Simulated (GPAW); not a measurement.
# Mo2NO2 MXene monolayer: dipole along the normal against field, fitted and tested on a withheld row

System: Mo2NO2 MXene monolayer, 2 O, 2 Mo and 1 N in the cell. Cell as run: a = 2.813, b = 2.813, c = 21.392 Å, angles 90.0, 90.0, 120.0°, 5 atoms. From the study “Screening of a field by Mo2NO2 MXene monolayer”.

Method: GPAW, PAW setups; layer in a repeated cell with vacuum, relaxation of atoms and in-plane cell; induced dipole against applied field (GPAW 26.7.0). Settings shared by all rows: cutoff 500 eV. The cell holds an odd number of electrons, so without spin polarisation it must come out metallic and without a moment, whatever its true state. The layer's cell and atoms come from the relaxation; spin-orbit coupling and temperature are left out.

Computed values, one withheld:

| field (V/Å) | dipole along the normal (e·Å) |
| --- | --- |
| -0.2 | -0.0491 |
| -0.1 | -0.0245 |
| -0.05 | -0.0123 |
| 0 | ? |
| 0.05 | 0.0123 |
| 0.1 | 0.0245 |
| 0.2 | 0.0491 |
| 0.3 | 0.0736 |

What dipole along the normal should the row at field = 0 V/Å hold? Fit a suitable law to the other rows.

**Law.** In a weak field the induced dipole is proportional to the field, so the points should lie on a straight line whose intercept is the permanent dipole. In symbols, p = c0 + c1 F, with dipole along the normal in e·Å.

**Fit.** Least squares on 7 rows: the means are 0.0428571 for F and 0.0105143 for the value; the sums about the means are Sxx = 0.182143 and Sxy = 0.0446957. So c1 = Sxy/Sxx = 0.245388 and c0 = 0.0105143 − c1 × 0.0428571 = -2.3529e-6.

| field (V/Å) | computed | fit | computed − fit |
| --- | --- | --- | --- |
| -0.2 | -0.0491 | -0.04908 | -0.00002 |
| -0.1 | -0.0245 | -0.02454 | 0.00004 |
| -0.05 | -0.0123 | -0.01227 | -0.00003 |
| 0.05 | 0.0123 | 0.01227 | 0.00003 |
| 0.1 | 0.0245 | 0.02454 | -0.00004 |
| 0.2 | 0.0491 | 0.04908 | 0.00002 |
| 0.3 | 0.0736 | 0.07361 | -0.00001 |

The slope, 0.245 e Å²/V, is the response of the cell; times 14.40 eV Å it is a polarisability volume α of 3.53 Å³. Over the cell's area of 6.855 Å², 4πα/A = 6.48 Å, which in a slab model is d (1 − 1/ε).

**Prediction.** At field = 0 V/Å the law predicts 0.00000 e·Å. The computed value is -0.0003 e·Å, 0.00030 below the prediction. The row lies between fitted rows, so this is an interpolation. The miss is 10 times the rms residual of the fit, 0.00003.

Measured cost of this study's runs, whether or not they are used above (GPAW, whole script, PBE, Mo2NO2, 5 atoms, k-mesh 12×12, cutoff 500 eV): 8 runs, 52 s to 4.2 min each, on 1 thread of Arm Neoverse V1, shared host.

[Hosts, paths, dates, database ids (printed as entryN), source tags and the programs' standing remarks are cut or masked in the printed files.]
